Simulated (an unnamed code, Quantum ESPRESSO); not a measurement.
# Screening and band shifts of 1T-SrClBr, 1 layer, part 3 of 6

Aim: how 1T-SrClBr, 1 layer screens a field along its normal, and what the field does to its bands.

Quantum ESPRESSO 7.5; plane-wave DFT, LDA, GBRV ultrasoft pseudopotentials; geometry and cross-check by the unnamed code with PAW datasets.

So far. Step 3 (Ground state: no field): The run needed 9 iterations to bring the estimated error under 1e-09 Ry; the largest force on any atom, held or free, is 0.38 eV/Å. Step 4 (Potential by pp.x): The vacuum is flat to 0.1 meV/Å, so its level is well defined. Inside the slab the curve depends on the local part of the pseudopotentials; only the vacuum level has a meaning of its own.

### 5. Band structure: no field

The density is frozen and the levels are solved along a path.

f0.bands.in reads:

```
&control
  prefix = 'f0.bands'
  outdir = './out'
  pseudo_dir = './pseudo'
  calculation = 'bands'
  tefield = .true.
  dipfield = .true.
/
&system
  ibrav = 0
  nat = 3
  ntyp = 3
  ecutwfc = 40
  ecutrho = 200
  occupations = 'smearing'
  smearing = 'fd'
  degauss = 0.004
  edir = 3
  emaxpos = 0.97
  eopreg = 0.04
  eamp = 0.0
  nbnd = 18
/
&electrons
  conv_thr = 1e-07
  mixing_beta = 0.4
  electron_maxstep = 120
  mixing_mode = 'local-TF'
/
ATOMIC_SPECIES
  Br  79.9040  br_lda_v1.4.uspp.F.UPF
  Sr  87.6200  sr_lda_v1.uspp.F.UPF
  Cl  35.4500  cl_lda_v1.4.uspp.F.UPF
CELL_PARAMETERS angstrom
  4.51643429986796 -0.00000000000000 0.00000000000000
  -2.25821714993398 3.91134683820904 0.00000000000000
  0.00000000000000 0.00000000000000 20.57012226010000
ATOMIC_POSITIONS crystal
  Br  0.666666666667 0.333333333333 0.428105419368
  Sr  -0.000000000000 0.000000000000 0.506692241831
  Cl  0.333333333333 0.666666666667 0.572512601701
K_POINTS crystal_b
4
  0.0000000000 0.0000000000 0.0000000000 14
  0.5000000000 0.0000000000 0.0000000000 14
  0.3333333333 0.3333333333 0.0000000000 14
  0.0000000000 0.0000000000 0.0000000000 1
```

Started as:

```
$ cp -r out/f0.save out/f0.bands.save
$ cp out/f0.xml out/f0.bands.xml
$ OMP_NUM_THREADS=1 mpirun -n 2 pw.x -nk 2 -in f0.bands.in > f0.bands.out
```

What it wrote:

```text
[banner, memory and clock lines left out]
Program PWSCF v.7.5 starts

          URL

     Presently no symmetry can be used with electric field

     Atomic positions and unit cell read from directory:
     ./out/f0.bands.save/

     G-vector sticks info

     bravais-lattice index     =            0
     lattice parameter (alat)  =       8.5348  a.u.
     unit-cell volume          =    2452.1978 (a.u.)^3
     number of atoms/cell      =            3
     number of atomic types    =            3
     number of electrons       =        24.00
     number of Kohn-Sham states=           18
     kinetic-energy cutoff     =      40.0000  Ry
     charge density cutoff     =     200.0000  Ry
     Exchange-correlation=  SLA  PZ   NOGX NOGC
                           (   1   1   0   0   0   0   0)

     celldm(1)=   8.534824  celldm(2)=   0.000000  celldm(3)=   0.000000
     celldm(4)=   0.000000  celldm(5)=   0.000000  celldm(6)=   0.000000

     crystal axes: (cart. coord. in units of alat)
               a(1) = (   1.000000  -0.000000   0.000000 )
               a(2) = (  -0.500000   0.866025   0.000000 )
               a(3) = (   0.000000   0.000000   4.554505 )

     reciprocal axes: (cart. coord. in units 2 pi/alat)
               b(1) = (  1.000000  0.577350 -0.000000 )
               b(2) = (  0.000000  1.154701 -0.000000 )
               b(3) = ( -0.000000 -0.000000  0.219563 )

     PseudoPot. # 1 for Br read from file:
     ./pseudo/br_lda_v1.4.uspp.F.UPF
     Pseudo is Ultrasoft + core correction, Zval =  7.0
     Generated by new atomic code, or converted to UPF format
     Using radial grid of  879 points,  6 beta functions with:
                l(1) =   0
                l(2) =   0
                l(3) =   1
                l(4) =   1
                l(5) =   2
                l(6) =   2
     Q(r) pseudized with  8 coefficients,  rinner =    1.100   1.100   1.100
                                                       1.100   1.100

     PseudoPot. # 2 for Sr read from file:
     ./pseudo/sr_lda_v1.uspp.F.UPF
     Pseudo is Ultrasoft + core correction, Zval = 10.0
     Generated by new atomic code, or converted to UPF format
     Using radial grid of  883 points,  6 beta functions with:
                l(1) =   0
                l(2) =   0
                l(3) =   1
                l(4) =   1
                l(5) =   2
                l(6) =   2
     Q(r) pseudized with  6 coefficients,  rinner =    1.400   1.400   1.400
                                                       1.400   1.400

     PseudoPot. # 3 for Cl read from file:
     ./pseudo/cl_lda_v1.4.uspp.F.UPF
     Pseudo is Ultrasoft + core correction, Zval =  7.0
     Generated by new atomic code, or converted to UPF format
     Using radial grid of  909 points,  6 beta functions with:
                l(1) =   0
                l(2) =   0
                l(3) =   1
                l(4) =   1
                l(5) =   2
                l(6) =   2
     Q(r) pseudized with  8 coefficients,  rinner =    1.300   1.300   1.300
                                                       1.300   1.300

     atomic species   valence    mass     pseudopotential
     Br                7.00    79.90400     Br( 1.00)
     Sr               10.00    87.62000     Sr( 1.00)
     Cl                7.00    35.45000     Cl( 1.00)

     No symmetry found

   Cartesian axes

     site n.     atom                  positions (alat units)
         1        Br     tau(   1) = (   0.5000000   0.2886751   1.9498082  )
         2        Sr     tau(   2) = (   0.0000000   0.0000000   2.3077323  )
         3        Cl     tau(   3) = (  -0.0000000   0.5773503   2.6075115  )

     number of k points=    43  Fermi-Dirac smearing, width (Ry)=  0.0040
                       cart. coord. in units 2pi/alat
        k(    1) = (   0.0000000   0.0000000   0.0000000), wk =   0.0465116
        k(    2) = (   0.0357143   0.0206197   0.0000000), wk =   0.0465116
        k(    3) = (   0.0714286   0.0412393   0.0000000), wk =   0.0465116
        k(    4) = (   0.1071429   0.0618590   0.0000000), wk =   0.0465116
        k(    5) = (   0.1428571   0.0824786   0.0000000), wk =   0.0465116
        k(    6) = (   0.1785714   0.1030983   0.0000000), wk =   0.0465116
        k(    7) = (   0.2142857   0.1237179   0.0000000), wk =   0.0465116
        k(    8) = (   0.2500000   0.1443376   0.0000000), wk =   0.0465116
        k(    9) = (   0.2857143   0.1649572   0.0000000), wk =   0.0465116
        k(   10) = (   0.3214286   0.1855769   0.0000000), wk =   0.0465116
        k(   11) = (   0.3571429   0.2061965   0.0000000), wk =   0.0465116
        k(   12) = (   0.3928571   0.2268162   0.0000000), wk =   0.0465116
        k(   13) = (   0.4285714   0.2474358   0.0000000), wk =   0.0465116
        k(   14) = (   0.4642857   0.2680555   0.0000000), wk =   0.0465116
        k(   15) = (   0.5000000   0.2886751   0.0000000), wk =   0.0465116
        k(   16) = (   0.4880952   0.3092948   0.0000000), wk =   0.0465116
        k(   17) = (   0.4761905   0.3299144   0.0000000), wk =   0.0465116
        k(   18) = (   0.4642857   0.3505341   0.0000000), wk =   0.0465116
        k(   19) = (   0.4523810   0.3711537   0.0000000), wk =   0.0465116
        k(   20) = (   0.4404762   0.3917734   0.0000000), wk =   0.0465116
        k(   21) = (   0.4285714   0.4123930   0.0000000), wk =   0.0465116
        k(   22) = (   0.4166667   0.4330127   0.0000000), wk =   0.0465116
        k(   23) = (   0.4047619   0.4536324   0.0000000), wk =   0.0465116
        k(   24) = (   0.3928571   0.4742520   0.0000000), wk =   0.0465116
        k(   25) = (   0.3809524   0.4948717   0.0000000), wk =   0.0465116
        k(   26) = (   0.3690476   0.5154913   0.0000000), wk =   0.0465116
        k(   27) = (   0.3571429   0.5361110   0.0000000), wk =   0.0465116
        k(   28) = (   0.3452381   0.5567306   0.0000000), wk =   0.0465116
        k(   29) = (   0.3333333   0.5773503   0.0000000), wk =   0.0465116
        k(   30) = (   0.3095238   0.5361110   0.0000000), wk =   0.0465116
        k(   31) = (   0.2857143   0.4948717   0.0000000), wk =   0.0465116
        k(   32) = (   0.2619048   0.4536324   0.0000000), wk =   0.0465116
        k(   33) = (   0.2380952   0.4123930   0.0000000), wk =   0.0465116
        k(   34) = (   0.2142857   0.3711537   0.0000000), wk =   0.0465116
        k(   35) = (   0.1904762   0.3299144   0.0000000), wk =   0.0465116
        k(   36) = (   0.1666667   0.2886751   0.0000000), wk =   0.0465116
        k(   37) = (   0.1428571   0.2474358   0.0000000), wk =   0.0465116
        k(   38) = (   0.1190476   0.2061965   0.0000000), wk =   0.0465116
[...]
1.9035   3.0780

          k = 0.3214 0.1856 0.0000 ( 10497 PWs)   bands (ev):

   -37.8417 -20.1127 -19.9687 -19.8772 -17.6360 -17.2545  -6.7665  -6.3703
    -6.2880  -5.7316  -5.4036  -5.2466   0.3725   1.4583   1.8006   2.0069
     2.0390   3.1611

          k = 0.3571 0.2062 0.0000 ( 10475 PWs)   bands (ev):

   -37.8410 -20.1398 -19.9560 -19.8804 -17.6368 -17.2358  -6.8189  -6.3475
    -6.2772  -5.7351  -5.4265  -5.2774   0.3330   1.5954   1.9015   2.1638
     2.1760   3.2193

          k = 0.3929 0.2268 0.0000 ( 10459 PWs)   bands (ev):

   -37.8405 -20.1622 -19.9449 -19.8830 -17.6412 -17.2171  -6.8662  -6.3258
    -6.2685  -5.7285  -5.4449  -5.3101   0.2985   1.6805   2.0419   2.2900
     2.3066   3.2726

          k = 0.4286 0.2474 0.0000 ( 10465 PWs)   bands (ev):

   -37.8401 -20.1789 -19.9362 -19.8850 -17.6465 -17.2014  -6.9037  -6.3071
    -6.2623  -5.7184  -5.4583  -5.3395   0.2720   1.7283   2.1729   2.3958
     2.4235   3.3152

          k = 0.4643 0.2681 0.0000 ( 10462 PWs)   bands (ev):

   -37.8399 -20.1892 -19.9307 -19.8862 -17.6505 -17.1912  -6.9276  -6.2942
    -6.2586  -5.7101  -5.4664  -5.3599   0.2554   1.7537   2.2414   2.5015
     2.5074   3.3425

          k = 0.5000 0.2887 0.0000 ( 10474 PWs)   bands (ev):

   -37.8398 -20.1927 -19.9288 -19.8866 -17.6520 -17.1876  -6.9358  -6.2895
    -6.2573  -5.7070  -5.4691  -5.3673   0.2497   1.7619   2.2592   2.5291
     2.5612   3.3518

          k = 0.4881 0.3093 0.0000 ( 10450 PWs)   bands (ev):

   -37.8398 -20.1919 -19.9287 -19.8880 -17.6508 -17.1882  -6.9334  -6.2955
    -6.2532  -5.7063  -5.4734  -5.3666   0.2576   1.7577   2.2300   2.5562
     2.5703   3.3429

          k = 0.4762 0.3299 0.0000 ( 10458 PWs)   bands (ev):

   -37.8398 -20.1896 -19.9286 -19.8921 -17.6473 -17.1901  -6.9263  -6.3086
    -6.2455  -5.7041  -5.4853  -5.3653   0.2812   1.7450   2.1676   2.5767
     2.6324   3.3236

          k = 0.4643 0.3505 0.0000 ( 10450 PWs)   bands (ev):

   -37.8397 -20.1859 -19.9283 -19.8989 -17.6416 -17.1931  -6.9146  -6.3248
    -6.2384  -5.7008  -5.5031  -5.3642   0.3196   1.7232   2.0986   2.6007
     2.7079   3.3042

          k = 0.4524 0.3712 0.0000 ( 10436 PWs)   bands (ev):

   -37.8397 -20.1807 -19.9279 -19.9080 -17.6340 -17.1972  -6.8985  -6.3426
    -6.2333  -5.6967  -5.5248  -5.3643   0.3717   1.6920   2.0327   2.6351
     2.7752   3.2915

          k = 0.4405 0.3918 0.0000 ( 10454 PWs)   bands (ev):

   -37.8396 -20.1742 -19.9275 -19.9192 -17.6250 -17.2020  -6.8784  -6.3618
    -6.2307  -5.6921  -5.5483  -5.3659   0.4360   1.6523   1.9723   2.6807
     2.8253   3.2906

          k = 0.4286 0.4124 0.0000 ( 10446 PWs)   bands (ev):

   -37.8395 -20.1664 -19.9323 -19.9269 -17.6150 -17.2073  -6.8548  -6.3820
    -6.2306  -5.6879  -5.5713  -5.3694   0.5107   1.6058   1.9170   2.7365
     2.8550   3.3034

          k = 0.4167 0.4330 0.0000 ( 10438 PWs)   bands (ev):

   -37.8395 -20.1575 -19.9466 -19.9263 -17.6045 -17.2130  -6.8281  -6.4033
    -6.2329  -5.6852  -5.5914  -5.3745   0.5938   1.5549   1.8656   2.7993
     2.8687   3.3282

          k = 0.4048 0.4536 0.0000 ( 10432 PWs)   bands (ev):

   -37.8394 -20.1478 -19.9618 -19.9258 -17.5941 -17.2185  -6.7991  -6.4259
    -6.2373  -5.6852  -5.6063  -5.3812   0.6832   1.5014   1.8168   2.8505
     2.8880   3.3610

          k = 0.3929 0.4743 0.0000 ( 10438 PWs)   bands (ev):

   -37.8393 -20.1373 -19.9774 -19.9252 -17.5844 -17.2236  -6.7684  -6.4499
    -6.2429  -5.6887  -5.6146  -5.3889   0.7767   1.4469   1.7701   2.8578
     2.9457   3.3999

          k = 0.3810 0.4949 0.0000 ( 10430 PWs)   bands (ev):

   -37.8392 -20.1266 -19.9929 -19.9247 -17.5759 -17.2280  -6.7370  -6.4752
    -6.2489  -5.6945  -5.6170  -5.3973   0.8719   1.3925   1.7254   2.8582
     3.0020   3.4455

          k = 0.3690 0.5155 0.0000 ( 10444 PWs)   bands (ev):

   -37.8391 -20.1160 -20.0074 -19.9243 -17.5691 -17.2314  -6.7060  -6.5014
    -6.2542  -5.7004  -5.6162  -5.4054   0.9658   1.3390   1.6836   2.8612
     3.0427   3.4978

          k = 0.3571 0.5361 0.0000 ( 10448 PWs)   bands (ev):

   -37.8391 -20.1064 -20.0199 -19.9239 -17.5641 -17.2337  -6.6771  -6.5271
    -6.2582  -5.7050  -5.6143  -5.4125   1.0545   1.2872   1.6469   2.8676
     3.0655   3.5509

          k = 0.3452 0.5567 0.0000 ( 10450 PWs)   bands (ev):

   -37.8390 -20.0994 -20.0288 -19.9237 -17.5612 -17.2349  -6.6539  -6.5488
    -6.2605  -5.7076  -5.6126  -5.4174   1.1322   1.2375   1.6194   2.8749
     3.0750   3.5924

          k = 0.3333 0.5774 0.0000 ( 10446 PWs)   bands (ev):

   -37.8390 -20.0967 -20.0321 -19.9236 -17.5603 -17.2353  -6.6440  -6.5582
    -6.2612  -5.7084  -5.6120  -5.4193   1.1894   1.1918   1.6084   2.8785
     3.0772   3.6084

          k = 0.3095 0.5361 0.0000 ( 10444 PWs)   bands (ev):

   -37.8391 -20.1043 -20.0219 -19.9239 -17.5634 -17.2346  -6.6712  -6.5312
    -6.2598  -5.7065  -5.6137  -5.4111   1.1059   1.2235   1.6565   2.8576
     3.0619   3.5493

          k = 0.2857 0.4949 0.0000 ( 10427 PWs)   bands (ev):

   -37.8393 -20.1155 -20.0031 -19.9243 -17.5705 -17.2347  -6.7083  -6.4907
    -6.2598  -5.7054  -5.6120  -5.3875   1.0323   1.1820   1.7538   2.7933
     2.9575   3.4543

          k = 0.2619 0.4536 0.0000 ( 10451 PWs)   bands (ev):

   -37.8396 -20.1211 -19.9866 -19.9234 -17.5791 -17.2381  -6.7320  -6.4555
    -6.2655  -5.7119  -5.5959  -5.3529   0.9642   1.1322   1.8242   2.6861
     2.7407   3.3936

          k = 0.2381 0.4124 0.0000 ( 10485 PWs)   bands (ev):

   -37.8401 -20.1185 -19.9781 -19.9183 -17.5877 -17.2460  -6.7380  -6.4288
    -6.2770  -5.7239  -5.5639  -5.3130   0.8972   1.1012   1.8249   2.4817
     2.5505   3.3412

          k = 0.2143 0.3712 0.0000 ( 10483 PWs)   bands (ev):

   -37.8407 -20.1069 -19.9792 -19.9085 -17.5968 -17.2576  -6.7269  -6.4128
    -6.2909  -5.7325  -5.5216  -5.2731   0.8352   1.0868   1.7393   2.2293
     2.4158   3.2702

          k = 0.1905 0.3299 0.0000 ( 10469 PWs)   bands (ev):

   -37.8414 -20.0869 -19.9869 -19.8969 -17.6085 -17.2702  -6.7026  -6.4090
    -6.3036  -5.7291  -5.4740  -5.2382   0.7844   1.0650   1.5990   2.0002
     2.2904   3.1769

          k = 0.1667 0.2887 0.0000 ( 10479 PWs)   bands (ev):

   -37.8422 -20.0607 -19.9972 -19.8858 -17.6258 -17.2800  -6.6708  -6.4160
    -6.3145  -5.7056  -5.4243  -5.2126   0.7494   0.9877   1.4796   1.8089
     2.1494   3.0800

          k = 0.1429 0.2474 0.0000 ( 10497 PWs)   bands (ev):

   -37.8431 -20.0373 -20.0009 -19.8764 -17.6512 -17.2839  -6.6380  -6.4294
    -6.3255  -5.6565  -5.3749  -5.1994   0.7247   0.8329   1.4203   1.6671
     1.9919   2.8977

          k = 0.1190 0.2062 0.0000 ( 10501 PWs)   bands (ev):

   -37.8439 -20.0386 -19.9768 -19.8688 -17.6844 -17.2811  -6.6114  -6.4418
    -6.3378  -5.5825  -5.3281  -5.1996   0.5859   0.7643   1.3738   1.5733
     1.8576   2.7280

          k = 0.0952 0.1650 0.0000 ( 10521 PWs)   bands (ev):

   -37.8447 -20.0504 -19.9411 -19.8629 -17.7220 -17.2731  -6.5991  -6.4433
    -6.3509  -5.4915  -5.2866  -5.2115   0.3637   0.7939   1.3030   1.4993
     1.7936   2.5874

          k = 0.0714 0.1237 0.0000 ( 10493 PWs)   bands (ev):

   -37.8453 -20.0620 -19.9067 -19.8586 -17.7591 -17.2628  -6.6033  -6.4293
    -6.3636  -5.3984  -5.2537  -5.2276   0.1535   0.8528   1.2123   1.4404
     1.7865   2.4759

          k = 0.0476 0.0825 0.0000 ( 10493 PWs)   bands (ev):

   -37.8459 -20.0713 -19.8784 -19.8556 -17.7904 -17.2532  -6.6154  -6.4080
    -6.3741  -5.3291  -5.2418  -5.2211  -0.0186   0.9316   1.1276   1.3951
     1.7967   2.3929

          k = 0.0238 0.0412 0.0000 ( 10485 PWs)   bands (ev):

   -37.8462 -20.0772 -19.8598 -19.8539 -17.8113 -17.2465  -6.6259  -6.3903
    -6.3811  -5.3124  -5.2168  -5.2063  -0.1319   1.0118   1.0707   1.3519
     1.8066   2.3398

          k = 0.0000 0.0000 0.0000 ( 10501 PWs)   bands (ev):

   -37.8463 -20.0793 -19.8533 -19.8533 -17.8186 -17.2441  -6.6299  -6.3835
    -6.3835  -5.3139  -5.2010  -5.2010  -0.1715   1.0510   1.0510   1.3279
     1.8104   2.3210

     XML data file, pseudopotentials, collected wavefunctions

[key lines of the parts left out:]
Dipole field          0.0004 Ry au,
```

Read from the output:

- valence top, on the run's zero: -5.199 eV
- gap by band count: 5.028 eV

Band numbers count within the set of bands kept for display. Electronic bands along the path, in eV, zero at the highest filled level of the SCF mesh; v1 is the highest filled band, c1 the lowest empty one:

```csv
point,v4,v3,v2,v1,c1,c2,c3,c4
Γ,-1.18,-0.11,0.00,0.00,5.03,6.25,6.25,6.53
halfway,-1.11,-0.47,-0.15,-0.01,5.65,6.30,6.85,6.89
M,-1.06,-0.51,-0.27,-0.17,5.45,6.96,7.46,7.73
halfway,-1.03,-0.48,-0.39,-0.17,5.79,6.76,7.07,8.00
K,-1.06,-0.51,-0.41,-0.22,6.39,6.39,6.81,8.08
halfway,-1.11,-0.50,-0.22,-0.01,5.95,6.19,6.68,7.01
Γ,-1.18,-0.11,0.00,0.00,5.03,6.25,6.25,6.53
```

Along this path the valence top lies between K and Γ and the conduction bottom at Γ.

### 6. Self-consistent run: field 0.1 V/Å

eamp is the field in Hartree atomic units (1 a.u. = 51.42 V/Å). With dipfield on, it is the field in the vacuum beside an isolated sheet. The run starts from the density of the one before.

f1.in reads:

```
&control
  prefix = 'f1'
  outdir = './out'
  pseudo_dir = './pseudo'
  calculation = 'scf'
  tprnfor = .true.
  tefield = .true.
  dipfield = .true.
/
&system
  ibrav = 0
  nat = 3
  ntyp = 3
  ecutwfc = 40
  ecutrho = 200
  occupations = 'smearing'
  smearing = 'fd'
  degauss = 0.004
  edir = 3
  emaxpos = 0.97
  eopreg = 0.04
  eamp = 0.00194469
/
&electrons
  conv_thr = 1e-09
  mixing_beta = 0.4
  electron_maxstep = 120
  mixing_mode = 'plain'
  startingpot = 'file'
/
ATOMIC_SPECIES
  Br  79.9040  br_lda_v1.4.uspp.F.UPF
  Sr  87.6200  sr_lda_v1.uspp.F.UPF
  Cl  35.4500  cl_lda_v1.4.uspp.F.UPF
CELL_PARAMETERS angstrom
  4.51643429986796 -0.00000000000000 0.00000000000000
  -2.25821714993398 3.91134683820904 0.00000000000000
  0.00000000000000 0.00000000000000 20.57012226010000
ATOMIC_POSITIONS crystal
  Br  0.666666666667 0.333333333333 0.428105419368
  Sr  -0.000000000000 0.000000000000 0.506692241831
  Cl  0.333333333333 0.666666666667 0.572512601701
K_POINTS automatic
  6 6 1 0 0 0
```

Started as:

```
$ cp -r out/f0.save out/f1.save
$ OMP_NUM_THREADS=1 mpirun -n 2 pw.x -nk 2 -in f1.in > f1.out
```

What it wrote:

```text
[banner, memory and clock lines left out]
Program PWSCF v.7.5 starts
[...]
number of electrons       =        24.00
     number of Kohn-Sham states=           16
     kinetic-energy cutoff     =      40.0000  Ry
     charge density cutoff     =     200.0000  Ry
[...]
number of k points=    20  Fermi-Dirac smearing, width (Ry)=  0.0040
[...]
Dense  grid:   117109 G-vectors     FFT dimensions: (  40,  40, 180)
[...]
The initial density is read from file :
[...]
negative rho (up, down):  7.972E-02 0.000E+00
[...]
Starting wfcs are   21 randomized atomic wfcs
[...]
negative rho (up, down):  7.976E-02 0.000E+00
[...]
estimated scf accuracy    <       0.00107550 Ry
[...]
negative rho (up, down):  7.978E-02 0.000E+00
[...]
estimated scf accuracy    <       0.00016363 Ry
[...]
negative rho (up, down):  7.978E-02 0.000E+00
[...]
estimated scf accuracy    <       0.00000442 Ry
[...]
negative rho (up, down):  7.976E-02 0.000E+00
[...]
estimated scf accuracy    <       0.00000136 Ry
[...]
negative rho (up, down):  7.974E-02 0.000E+00
[...]
estimated scf accuracy    <       0.00000007 Ry
[...]
negative rho (up, down):  7.973E-02 0.000E+00
[...]
estimated scf accuracy    <       0.00000003 Ry
[...]
negative rho (up, down):  7.973E-02 0.000E+00
[...]
estimated scf accuracy    <          1.1E-09 Ry
[...]
negative rho (up, down):  7.972E-02 0.000E+00
[...]
Computed dipole along edir(3) :
        Dipole                0.1435 Ry au,          0.3647 Debye
        Dipole field          0.0007 Ry au,
        E field amplitude [Ha a.u.]:  1.9447E-03
        Potential amp.        0.0903 Ry
        Total length         37.3170 bohr
[...]
the Fermi energy is    -1.6277 ev
!    total energy              =    -150.54303598 Ry
     estimated scf accuracy    <          7.2E-10 Ry
     smearing contrib. (-TS)   =      -0.00000000 Ry
     internal energy E=F+TS    =    -150.54303598 Ry
[...]
one-electron contribution =    -489.99755767 Ry
     hartree contribution      =     246.58091906 Ry
     xc contribution           =     -53.46061299 Ry
     ewald contribution        =     146.33466821 Ry
     electric field correction =      -0.00045259 Ry
     convergence has been achieved in   8 iterations
     negative rho (up, down):  7.972E-02 0.000E+00
[...]
Total force =     0.020265     Total SCF correction =     0.000109
[...]
```

Read from the output:

```
free energy                          : -2048.2423 eV
Fermi energy                         : -1.628 eV
dipole along the normal              : 0.07593 e·Å
valence top, on the run's zero       : -5.218 eV
conduction bottom, on the run's zero : -0.1529 eV
gap by band count                    : 5.065 eV
```

The dipole goes from 0.0390 to 0.0759 e Å, 0.3698 e Å per V/Å.

### 7. Electrostatic potential

f1.pot.in reads:

```
&inputpp
  prefix = 'f1'
  outdir = './out'
  filplot = 'f1.pot.dat'
  plot_num = 11
/
```

Started as:

```
$ OMP_NUM_THREADS=1 mpirun -n 2 pp.x -in f1.pot.in > f1.pot.out
```

This step gave:

| Property | Result |
| --- | --- |
| slope of the potential above | 0.10000 eV/Å |
| upper vacuum line continued to the top atoms, over the valence top | 7.636 eV |
| slope of the potential below | 0.09999 eV/Å |
| lower vacuum line continued to the bottom atoms, over the valence top | 8.117 eV |

The slope in the vacuum is 0.100 eV/Å for an applied 0.10 V/Å, as it should be.

(Continued in part 4 of 6.)

[Logs are printed without paths, hosts, clocks, repeated set-up lines and the standing remarks that a program may print on its own settings, such as how far it seeks lower states.]

[Hosts, paths, dates, database ids (printed as entryN), source tags and the programs' standing remarks are cut or masked in the printed files.]

[Maps of the electrostatic potential energy from the unnamed code leave out the sawtooth potential of an applied field or a dipole correction, so their vacuum need not be flat; planar profiles and work functions include it.]
